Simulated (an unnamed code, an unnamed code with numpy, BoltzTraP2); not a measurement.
# Mg2SO (invented, alpha-NaFeO2 type): deformation potentials from strained cells, part 2 of 2

What does a small strain do to the gap and valleys of Mg2SO (invented, alpha-NaFeO2 type)? The cell was relaxed beforehand at this level; its volume lies 6.2 % over that of the starting entry.

unnamed code; DFT PBE, scalar-relativistic, plane waves, PAW.

So far. Step 5 (Strained cell: uniform, -0.5 %): The pressure is 1.51 GPa.

## (8) Strained cell: along z, +0.5 %

A stretch along z gives the potentials and stresses for that axis.

The input, input.yaml:

```yaml
crystal:
  lattice:
    - [1.683091533, 0.9717333496, 5.5744868936]
    - [-1.683091533, 0.9717333496, 5.5744868936]
    - [0.0, -1.9434666994, 5.5744868936]
  atoms:
    - { symbol: O, position: [1.0, 0.0, 0.0] }
    - { symbol: S, position: [0.5, 0.5, 0.5] }
    - { symbol: Mg, position: [0.2614709177, 0.2614709177, 0.2614709177] }
    - { symbol: Mg, position: [0.7385290823, 0.7385290823, 0.7385290823] }
kpoints:
  mp_grid: { grid: [9, 9, 9] }
hamiltonian:
  xc: pbe
scf:
  occupations: { method: gaussian, width: 0.01 }
  n_extra_bands: 8
output:
  forces: true
  stress: true
  eigenvalues: true
  eigenstates: { kpoints: [[0.0, 0.0, 0.0], [0.0, 0.0, 0.0]] }
  write_potential: true
  volumetric_format: npy
relax:
  adjacent_minimum: "off"
  f_tol: 0.002
  max_steps: 30
```

On the command line:

```sh
> dft run input.yaml --threads 2 --pin off --max-ram 5120MiB --backend cpu --events-out ev --progress --plain --runs-dir out
```

Numbers of over 12 decimals in the logs are rounded to 6 here.

The program printed:

```text
[...]
Crystal: 4 atoms, lattice volume = 54.703 Å³
Basis set: ecut = 420 eV, 1075 PW (Γ), FFT grids on a1−a2, a2, −a2+a3, exchange–correlation on 48×80×48 points (8 copies of the dense FFT grid, shifted against one another)
Bands: 24, of which v1, the nominal top of the filled ones, is band 16 counted from 1 (15 counted from 0)
Symmetry: 12 space group operations
[...]
--- Relaxed structure (2 steps of the walk, 2 accepted, 0 SCFs on fresh bases) ---
  F+E_penalty+E_count = -5321.97981674 eV   max|allowed force component| = 5.193e-4 eV/Å
  atoms:
    - { symbol: O, position: [1.0, 5.551115123125783e-17, -5.551115123125783e-17] }
    - { symbol: S, position: [0.5, 0.5, 0.5] }
    - { symbol: Mg, position: [0.261433, 0.261433, 0.261433] }
    - { symbol: Mg, position: [0.738567, 0.738567, 0.738567] }
[key lines of the parts left out:]
SCF converged after 6 iterations
Free energy (F): -5321.979817 eV
Fermi energy:    8.633587 eV
P = ⅓ Tr σ = -0.4871 GPa (-4.871 kbar)
```

It took 3 s on 2 threads of Intel Xeon 6975P-C (Granite Rapids), shared host; peak memory 0.44 GiB.

From the run's Fermi level; bands 1 to 16 are filled. Levels at the listed points:

```csv
k1,k2,k3,band 14 (eV),band 15 (eV),band 16 (eV),band 17 (eV),band 18 (eV),band 19 (eV)
0,0,0,-2.092,-0.4535,-0.4535,0.4534,5.394,7.821
0,0,0,-2.092,-0.4535,-0.4535,0.4534,5.394,7.821
```

## (9) Strained cell: along z, -0.5 %

The opposite sign, so that central differences cancel the even orders.

input.yaml, as its differences from that of step 8:

```diff
@@ -2,5 +2,5 @@
   lattice:
-    - [1.683091533, 0.9717333496, 5.5744868936]
-    - [-1.683091533, 0.9717333496, 5.5744868936]
-    - [0.0, -1.9434666994, 5.5744868936]
+    - [1.683091533, 0.9717333496, 5.5190193624]
+    - [-1.683091533, 0.9717333496, 5.5190193624]
+    - [0.0, -1.9434666994, 5.5190193623]
   atoms:
```

The program printed:

```text
[...]
Crystal: 4 atoms, lattice volume = 54.159 Å³
Basis set: ecut = 420 eV, 1075 PW (Γ), FFT grids on a1−a2, a2, −a2+a3, exchange–correlation on 48×80×48 points (8 copies of the dense FFT grid, shifted against one another)
Bands: 24, of which v1, the nominal top of the filled ones, is band 16 counted from 1 (15 counted from 0)
Symmetry: 12 space group operations
[...]
--- Relaxed structure (2 steps of the walk, 2 accepted, 0 SCFs on fresh bases) ---
  F+E_penalty+E_count = -5321.97979601 eV   max|allowed force component| = 3.359e-4 eV/Å
  atoms:
    - { symbol: O, position: [1.0, 5.551115123125783e-17, 0.0] }
    - { symbol: S, position: [0.5, 0.5, 0.5] }
    - { symbol: Mg, position: [0.261509, 0.261509, 0.261509] }
    - { symbol: Mg, position: [0.738491, 0.738491, 0.738491] }
[key lines of the parts left out:]
SCF converged after 6 iterations
Free energy (F): -5321.979796 eV
Fermi energy:    8.749468 eV
P = ⅓ Tr σ = 0.5024 GPa (5.024 kbar)
```

Run time: 3 s. Hardware: 2 threads; peak memory 0.45 GiB.

From the run's Fermi level; bands 1 to 16 are filled. Levels at the listed points:

| k1 | k2 | k3 | band 14 (eV) | band 15 (eV) | band 16 (eV) | band 17 (eV) | band 18 (eV) | band 19 (eV) |
| --- | --- | --- | --- | --- | --- | --- | --- | --- |
| 0 | 0 | 0 | -2.042 | -0.4985 | -0.4985 | 0.4985 | 5.376 | 7.763 |
| 0 | 0 | 0 | -2.042 | -0.4985 | -0.4985 | 0.4985 | 5.376 | 7.763 |

## (10) Deformation potentials

Levels of different cells share no zero. Differences between bands need none; single edges are taken against a deep semicore band.

This step: DFT PBE, scalar-relativistic, plane waves, PAW (unnamed code with numpy post-processing).

Numbers from this step:

* modulus for uniform scaling (Voigt): 97.4 GPa
* conduction volume potential: -1.516 eV, from the deepest semicore band
* valence volume potential: 0.186 eV, from the deepest semicore band
* longitudinal constants: 163.8, 163.8, 204.9 GPa, along x, y and z of the run's Cartesian frame, ions relaxed
* effective acoustic potentials: 1.63, 6.42 eV, electrons and holes, as the scattering model takes them: the volume part, with a shear part where a uniaxial potential or b and d were obtained; below cubic symmetry the r.m.s. over the strain directions that were run, each counted once
* bulk modulus: 97.4 GPa
* volume deformation potential of the gap: -1.702 eV, dE_gap/dlnV
* pressure coefficient of the gap: 16.3 meV/GPa

Central differences at +-0.005; hydro per unit volume strain; mean over a degenerate set; potential at the nuclei: smooth potential under a Gaussian of 0.2 Å, mean over atoms; neither reference gives absolute potentials. Deformation, by row:

| strain | band | point | kx (Å⁻¹) | ky (Å⁻¹) | kz (Å⁻¹) | dE/d(strain), from the electrostatic potential at the nuclei (eV) | the same from the deepest semicore band (eV) | lowest branch less the mean (eV) | highest branch less the mean (eV) |
| --- | --- | --- | --- | --- | --- | --- | --- | --- | --- |
| hydro | conduction | Γ | 0 | 0 | 0 | - | -1.516 | - | - |
| hydro | valence | Γ | 0 | 0 | 0 | - | 0.186 | 0 | 0 |
| xx | conduction | Γ | 0 | 0 | 0 | - | -1.331 | - | - |
| xx | valence | Γ | 0 | 0 | 0 | - | -3.288 | -4.542 | 4.542 |
| zz | conduction | Γ | 0 | 0 | 0 | - | -1.885 | - | - |
| zz | valence | Γ | 0 | 0 | 0 | - | 7.134 | 0 | 0 |

One per cent more volume, by uniform scaling, moves the gap of 0.95 eV by -17 meV.

## (11) Results

```yaml
modulus_for_uniform_scaling_voigt: 97.4 GPa
conduction_volume_potential: -1.516 eV, from the deepest semicore band
valence_volume_potential: 0.186 eV, from the deepest semicore band
longitudinal_constants: 163.8, 163.8, 204.9 GPa, along x, y and z of the run's Cartesian frame, ions relaxed
effective_acoustic_potentials: 1.63, 6.42 eV, electrons and holes, as the scattering model takes them: the volume part, with a shear part where a uniaxial potential or b and d were obtained; below cubic symmetry the r.m.s. over the strain directions that were run, each counted once
bulk_modulus: 97.4 GPa
volume_deformation_potential_of_the_gap: -1.702 eV, dE_gap/dlnV
pressure_coefficient_of_the_gap: 16.3 meV/GPa
```

What this shows: The gap changes by -1.70 eV per unit of uniform volume strain, and by 16 meV per GPa of hydrostatic pressure. Uniform shrinking of the cell opens the gap. Differences between bands need no reference. Shifts of a single edge depend on the reference, and the one used here is not absolute. The structure was built on a prototype and is not known to exist; its stability against other structures was not tested. Heavy hole masses rest on level differences of a few meV, which the changing plane-wave count disturbs at this cutoff; they can be off by a quarter. Below cubic symmetry pressure strains the axes unequally, so the pressure coefficient is built from the potentials along the axes and differs from −a/B.

[Launcher and loader lines and one remark on files are left out of these logs.]

[Logs are printed without paths, hosts, clocks, repeated set-up lines and the standing remarks that a program may print on its own settings, such as how far it seeks lower states.]

[Hosts, paths, dates, database ids (printed as entryN), source tags and the programs' standing remarks are cut or masked in the printed files.]
